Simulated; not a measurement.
# ZrSe2 (1T monolayer): band gap by G0W0 on LDA, part 2 of 2

Wanted: the fundamental gap of ZrSe2 (1T monolayer) with a many-body correction, and what it costs.

LDA, then G0W0 on it, plane waves, PAW. Known limits of the many-body steps: not at the basis limit; coarse mesh for a sheet; no spin-orbit coupling.

So far. Step 3 (Bands along the symmetry lines): The gap is indirect, with the least direct gap 0.71 eV higher.

## Step 4: G0W0 on the 6×6×1 mesh

G0W0 replaces the xc potential by the self-energy, built once from these orbitals. Only a window of levels is corrected, while the sums run over the empty bands that the input names. This step takes PAW set soft_1 files.

This step: G0W0 on LDA, plane waves, PAW; PAW set soft_1.

Contents of input.yaml:

```yaml
crystal:
  lattice:
    - [3.7183383315, 0.0, 0.0]
    - [-1.8591691658, 3.220175455, 0.0]
    - [0.0, 0.0, 29.4]
  atoms:
    - { symbol: Zr, position: [0.0, 0.0, 0.5] }
    - { symbol: Se, position: [0.3333333333, 0.6666666667, 0.5531124718] }
    - { symbol: Se, position: [0.6666666667, 0.3333333333, 0.4468875282] }
  periodic: [true, true, false]
kpoints:
  mp_grid: { grid: [6, 6, 1] }
hamiltonian:
  xc: lda
  pseudopotentials: { kind: paw, paw: { folder: soft_1 }, xc_functional: pbe }
scf:
  occupations: { method: fixed }
  convergence: { dr2_threshold: 1.0e-10 }
gw:
  n_empty_bands: 418
  ecut_chi: 65.0
  qp_bands: [v2, c2]
  qp_kpoints: band_edges
  screening: { model: contour_deformation }
```

Run with:

```
$ dft run input.yaml --threads 4 --pin off --max-ram 17510MiB --backend cpu --events-out ev --progress --plain --runs-dir out
```

Numbers of over 12 decimals in the logs are rounded to 6 here.

Output:

```text
[...]
Crystal: 3 atoms, lattice volume = 352.027 Å³
Basis set: ecut = 420 eV, 6879 PW (Γ)
Bands: 27, of which v1, the nominal top of the filled ones, is band 22 counted from 1 (21 counted from 0)
Symmetry: 12 space group operations
[...]
k-points: 7 of 36
[...]
SCF iter   1: F=—  HF=-14848.470619 eV  |F-HF|=—  |Δ(HF+E_count)|=         —  Δρ=1.79e-2  dr2=1.73e0  ethr=3.10e-3  ⟨swp⟩=6.7  Hψ=810  notcnv=0  defer=19
[...]
SCF iter  11: F=-14847.860887 eV  HF=-14847.860887 eV  |F-HF|=7.28e-12  |Δ(HF+E_count)|=  2.98e-10  Δρ=4.81e-8  dr2=6.16e-12  ethr=1.00e-12  ⟨swp⟩=16.1  Hψ=929  notcnv=0
SCF 1 converged in 11 iterations: F = -14847.860887 eV  dr2 = 6.16e-12
[...]
G₀W₀ screening: q 1/7
[... further progress lines ...]
SCF converged after 11 iterations
Free energy (F): -14847.860887 eV
[...]
Internal energy: -14847.860887 eV  (E = F + TS)
E sigma→0 (E₀):  -14847.860887 eV
Fermi energy:    -5.680429 eV
[...]
--- Band table (eV; the first three rows and the last of 7) ---
  k-point 0: bands = [... 18 lower, -8.3532, -6.9952, -5.6804, -5.6804, -4.6806, -4.6806, -4.0823, -1.1825, ... 1 higher]
  k-point 1: bands = [... 18 lower, -8.2252, -7.4275, -6.4987, -6.4258, -4.7280, -3.8512, -3.5615, -2.0406, ... 1 higher]
  k-point 2: bands = [... 18 lower, -8.5908, -8.1909, -6.9454, -6.8232, -5.2018, -3.2403, -2.9845, -1.3320, ... 1 higher]
  k-point 6: bands = [... 18 lower, -9.3428, -7.9468, -7.9468, -7.8035, -3.8800, -3.2685, -3.2685, -1.1538, ... 1 higher]
--- G₀W₀: contour deformation, 8 samples at zero and on the imaginary axis and 2 off it, 36 q-points, 418 empty bands' worth ---
  eigenvalues of the whole cell's RPA ε∞ on this k-mesh (on a slab, of 1 + 4πα/V) = 1.1707, 6.7102, 6.7102; static W/v taken at q = 0 is 0.366061
  bands read: the sum over 440 bands ends inside a degenerate multiplet in 2 slots, whose members it reads at an even weight; the widest, k=0: bands 440 to 441 (counted from 1) at 1/2 each
  gw.qp_kpoints: band_edges: 6 of 7 stored k-points solved, in 1 pass; an edge of the gap read off the rows below is read off those points alone
    valence top: of the k-points left out ik 6 came nearest to being solved in a further pass, in band 22 (counted from 1, as in the quasiparticle table): it holds the edge there only if its correction is more favourable than any solved in that band by at least 2.097 eV; those differ by 0.149 eV
    conduction bottom: of the k-points left out ik 6 came nearest to being solved in a further pass, in band 23 (counted from 1, as in the quasiparticle table): it holds the edge there only if its correction is more favourable than any solved in that band by at least 1.507 eV; those differ by 0.105 eV
    ik  band        ε_KS         Σx   Σc(E_QP)       V_xc       Z   E_QP_lin       E_QP  E_QP is
     0    21     -5.6804   -17.5687     1.3743   -16.1318  0.6881    -5.7432    -5.7430  root
     0    22     -5.6804   -17.5687     1.3743   -16.1318  0.6881    -5.7432    -5.7430  root
     0    23     -4.6806   -10.6785    -4.8480   -16.2911  0.6724    -3.8452    -3.9160  root
     0    24     -4.6806   -10.6785    -4.8480   -16.2911  0.6724    -3.8452    -3.9160  root
     1    21     -6.4987   -16.8530     1.8792   -14.7970  0.6741    -6.6776    -6.6754  root
     1    22     -6.4258   -16.8392     1.1543   -15.6483  0.6786    -6.4624    -6.4623  root
     1    23     -4.7280   -10.4240    -4.5965   -15.7350  0.6733    -3.9569    -4.0135  root
     1    24     -3.8512   -11.2754    -4.8523   -16.8482  0.6584    -3.0693    -3.1308  root
     2    21     -6.9454   -17.1678     2.0497   -14.9486  0.6596    -7.1171    -7.1149  root
     2    22     -6.8232   -17.2718     1.6960   -15.4477  0.6728    -6.9526    -6.9513  root
     2    23     -5.2018   -10.0981    -4.2382   -15.0044  0.6802    -4.4888    -4.5336  root
     2    24     -3.2403   -10.9673    -5.7211   -17.4765  0.6478    -2.3727    -2.4523  root
     3    21     -7.2953   -17.0889     2.2266   -14.6397  0.6557    -7.5222    -7.5178  root
     3    22     -6.7822   -17.5591     1.9285   -15.4588  0.6753    -6.9563    -6.9540  root
     3    23     -5.3870   -10.3066    -4.0428   -15.0093  0.6813    -4.6878    -4.7271  root
     3    24     -3.0479   -11.0895    -6.1662   -18.0948  0.6396    -2.1124    -2.2088  root
     4    21     -7.5642   -16.8849     1.7333   -15.0854  0.6568    -7.6307    -7.6304  root
     4    22     -6.5688   -17.3763     1.9571   -15.2535  0.6715    -6.7364    -6.7345  root
     4    23     -4.3789   -10.2217    -4.9913   -15.9362  0.6626    -3.5972    -3.6558  root
     4    24     -3.9542   -10.5685    -4.4580   -15.6862  0.6647    -3.2505    -3.2945  root
     5    21     -7.8858   -17.1840     2.1677   -14.8817  0.6488    -8.0216    -8.0204  root
     5    22     -7.2659   -17.2835     2.1923   -14.9055  0.6556    -7.4548    -7.4516  root
     5    23     -4.4894   -10.5348    -4.4634   -15.6659  0.6685    -3.7730    -3.8217  root
     5    24     -3.3401   -10.5566    -5.4363   -16.7428  0.6503    -2.5226    -2.5902  root
```

Elapsed: 2.3 min, on 4 threads of Arm Neoverse V2, shared host; peak memory 2.6 GiB; 8.9 min of CPU time.

This step gave:

```
bands summed                                 : 440
plane waves in the screening matrix          : 465
q-points in the mesh                         : 36
G0W0 gap on the mesh                         : 1.016 eV
k of the valence top                         : 0, 0, 0
k of the conduction bottom                   : 0, -0.5, 0
starting gap on the mesh                     : 0.2934 eV
Z at the valence top                         : 0.6881
Z at the conduction bottom                   : 0.6813
least direct G0W0 gap on the computed points : 1.827 eV
```

The gap on the mesh goes from 0.29 eV to 1.02 eV, a correction of +0.72 eV. Between the two edge states, bare exchange in place of the xc potential would open the gap by 6.14 eV, and correlation takes back 5.42 eV.

Limits: finite bands, cutoff and mesh; coarse mesh for a sheet; no spin-orbit coupling. v1 is the top filled band, c1 the lowest empty one. The levels before and after the correction (eV, zero at the valence-band top of each column):

```tsv
	conduction bottom	valence top
Kohn-Sham	0.29	0.00
G0W0	1.02	0.00
```

```tsv
	level	occupation	energy (eV)
Kohn-Sham	Γ v2-v1	2	0.000
Kohn-Sham	Γ c1-c2	0	1.000
Kohn-Sham	(0 -0.5 0) v2	2	-1.615
Kohn-Sham	(0 -0.5 0) v1	2	-1.102
Kohn-Sham	(0 -0.5 0) c1	0	0.293
Kohn-Sham	(0 -0.5 0) c2	0	2.633
G0W0	Γ v2-v1	2	0.000
G0W0	Γ c1-c2	0	1.827
G0W0	(0 -0.5 0) v2	2	-1.775
G0W0	(0 -0.5 0) v1	2	-1.211
G0W0	(0 -0.5 0) c1	0	1.016
G0W0	(0 -0.5 0) c2	0	3.534
```

The parts of the quasiparticle energy at the two band edges (eV; QP = start + Σx + Σc − Vxc):

```tsv
run	edge	start	Σx	Σc	Vxc	Z	QP
G0W0	valence top	-5.68	-17.57	1.37	-16.13	0.69	-5.74
G0W0	conduction bottom	-5.39	-10.31	-4.04	-15.01	0.68	-4.73
```

## Step 5: Spin-orbit coupling

The many-body steps leave out spin-orbit coupling, so its effect is taken from a two-component run, with twice the bands.

This step: DFT, LDA with spin-orbit coupling, plane waves, PAW; PAW set soft_1.

Contents of input.yaml:

```yaml
crystal:
  lattice:
    - [3.7183383315, 0.0, 0.0]
    - [-1.8591691658, 3.220175455, 0.0]
    - [0.0, 0.0, 29.4]
  atoms:
    - { symbol: Zr, position: [0.0, 0.0, 0.5] }
    - { symbol: Se, position: [0.3333333333, 0.6666666667, 0.5531124718] }
    - { symbol: Se, position: [0.6666666667, 0.3333333333, 0.4468875282] }
  periodic: [true, true, false]
kpoints:
  mp_grid: { grid: [6, 6, 1] }
  band_path:
    path: [[0.0, 0.0, 0.0], [0.5, 0.0, 0.0], [0.3333333333, 0.3333333333, 0.0]]
    npoints: 1
hamiltonian:
  xc: lda
  pseudopotentials: { kind: paw_fr, paw: { folder: soft_1 }, xc_functional: pbe }
scf:
  occupations: { method: fermi_dirac, width: 0.02 }
  n_extra_bands: 10
magnetization:
  noncollinear: true
  spin_orbit: true
output:
  eigenvalues: true
  forces: true
  stress: true
```

Output:

```text
[...]
non-collinear run that drives no moment, with spin-orbit: no starting moment large enough to seed its density (crystal.atoms[].spin), no starting occupations that ask for one, no magnetisation constraint and no magnetic field, so the semilocal B_xc is pinned to zero
Crystal: 3 atoms, lattice volume = 352.027 Å³
Basis set: ecut = 420 eV, 6879 PW (Γ)
Bands: 54, of which v1, the nominal top of the filled ones, is band 44 counted from 1 (43 counted from 0)
Symmetry: 12 space group operations + 12 with time reversal
[...]
k-points: 7 of 36
Projection manifold: j_resolved (fully-relativistic pseudo-atomic orbitals)
[...]
SCF iter   1: F=—  HF=-14849.603629 eV  |F-HF|=—  |Δ(HF+E_count)|=         —  Δρ=1.79e-2  dr2=1.74e0  dr2_m=0.00e0 (ungated)  ethr=3.10e-3  |M|=0.00e0 ∫|m|=0.00e0 μB  |m|>n=0.0e0 m-floor=0.0e0 τ_xc=0.0e0  β_m=0.30  ⟨swp⟩=14.6  Hψ=1236  notcnv=0
[...]
spin=Noncollinear: Resta preconditioning applied to the charge; magnetization (m_x, m_y, m_z) channels mix plain (no charge-response kernel on spin).
SCF iter   2: F=—  HF=-14849.158627 eV  |F-HF|=—  |Δ(HF+E_count)|=   4.45e-1  Δρ=9.90e-3  dr2=4.63e-1  dr2_m=0.00e0 (ungated)  ethr=3.10e-3  |M|=0.00e0 ∫|m|=0.00e0 μB  |m|>n=0.0e0 m-floor=0.0e0 τ_xc=0.0e0  β_m=0.44  ⟨swp⟩=3.1  Hψ=337  notcnv=0  defer=30
[...]
SCF iter   9: F=-14848.993249 eV  HF=-14848.993249 eV  |F-HF|=1.66e-8  |Δ(HF+E_count)|=   1.81e-8  Δρ=1.48e-6  dr2=2.84e-8  dr2_m=0.00e0 (ungated)  ethr=2.27e-10  |M|=0.00e0 ∫|m|=0.00e0 μB  |m|>n=0.0e0 m-floor=0.0e0 τ_xc=0.0e0  ⟨swp⟩=20.0  Hψ=1234  notcnv=0
SCF 1 converged in 9 iterations: F = -14848.993249 eV  dr2 = 2.84e-8
[...]
SCF converged after 9 iterations
Magnetization: |M| = 0.0000 μB,  M = (+0.0000, +0.0000, +0.0000) μB
Absolute magnetization: 0.0000 μB (∫|m|)
  site 0: m = (+0.0000, +0.0000, +0.0000) μB, |m| = 0.0000 μB  (R = 1.10 Å)
  site 1: m = (+0.0000, +0.0000, +0.0000) μB, |m| = 0.0000 μB  (R = 1.10 Å)
  site 2: m = (+0.0000, +0.0000, +0.0000) μB, |m| = 0.0000 μB  (R = 1.10 Å)
Free energy (F): -14848.993249 eV
[...]
Internal energy: -14848.992661 eV  (E = F + TS)
E sigma→0 (E₀):  -14848.992955 eV
Entropy (-TS):   -0.000588 eV (-0.196 meV/atom)
Fermi energy:    -5.459092 eV
[...]
--- Forces (eV/Å), atoms counted from 1 ---
  atom   1  Zr     0.00000000    -0.00000000     0.00000000
  atom   2  Se     0.00000000    -0.00000000     0.01182928
  atom   3  Se     0.00000000     0.00000000    -0.01182928
  max |Σ_I F_I| component: 3.47e-18 eV/Å
--- 2D stress c σ (N/m, compression-positive) ---
        0.012552       0.000000       0.000000
        0.000000       0.012552       0.000000
        0.000000       0.000000       0.000000
  P = ½ c Tr σ = 0.0126 N/m
--- Band table (eV; the first three rows and the last of 7) ---
  k-point 0: bands = [... 40 lower, -5.8178, -5.8178, -5.5137, -5.5137, -4.6813, -4.6813, -4.6715, -4.6715, ... 6 higher]
  k-point 1: bands = [... 40 lower, -6.5662, -6.5662, -6.3375, -6.3375, -4.7229, -4.7229, -3.8497, -3.8497, ... 6 higher]
  k-point 2: bands = [... 40 lower, -7.0205, -7.0205, -6.7455, -6.7455, -5.1962, -5.1962, -3.2397, -3.2397, ... 6 higher]
  k-point 6: bands = [... 40 lower, -7.9407, -7.9407, -7.7718, -7.7718, -3.8755, -3.8755, -3.3096, -3.3096, ... 6 higher]
```

It took 10 s on 4 threads; peak memory 1.4 GiB; 40 s of CPU time.

This step gave:

* gap: 0.1321 eV
* valence top at: Γ
* conduction bottom at: M
* least direct gap: 0.8324 eV
* cell height: 29.40 Å
* thickness between outer atoms: 3.123 Å
* ionisation potential (top face): 5.514 eV
* electron affinity (top face): 5.382 eV

The gap stands −0.16 eV against LDA.

With spin-orbit coupling the LDA gap goes from 0.293 eV to 0.132 eV, a change of −0.161 eV, read at the same corners and edge points and on the mesh. Added to the G0W0 gap, 1.016 eV, it gives 0.855 eV.

## Step 6: What came out

- LDA gap: 0.29 eV, indirect
- G0W0 gap on the mesh: 1.02 eV, from k = Γ to k = (0.000, -0.500, 0.000)
- with the spin-orbit change: 0.85 eV
- GW settings: 6×6×1 mesh, 418 empty bands, screening to 65 eV, PAW set soft_1 files
- known limits: not at the basis limit; coarse mesh for a sheet

In words: The correction moves the gap on the mesh from 0.29 eV to 1.02 eV (+0.72 eV): the valence edge shifts by −0.06 eV and the conduction edge by +0.66 eV on the run's own scale; in a sheet such absolute shifts are far from their band limit. Z is 0.69 and 0.68 at the edges. The GW step took 2.3 min, about 49 times the 2.8 s of the LDA step. The run is at finite bands, cutoff and mesh; with a second rung (194 bands and 36 eV gave 0.92 eV, 440 bands and 65 eV 1.02 eV), a line in one over the bands estimates the limit at 1.09 eV on this mesh. The mesh in the plane is coarse for a sheet; gap and any exciton binding can still move on denser ones.

[Paths, hosts, dates, memory and timing lines, banners, echoed tables and standing remarks are left out of the program output.]

[Logs are printed without paths, hosts, clocks, repeated set-up lines and the standing remarks that a program may print on its own settings, such as how far it seeks lower states.]

[Runs of the session that timed out or met a known fault of the program may be left out.]

[Cells called generated may have been cut or substituted from an entry of the Crystallography Open Database or the Materials Project.]

[Hosts, paths, dates, database ids (printed as entryN), source tags and the programs' standing remarks are cut or masked in the printed files.]
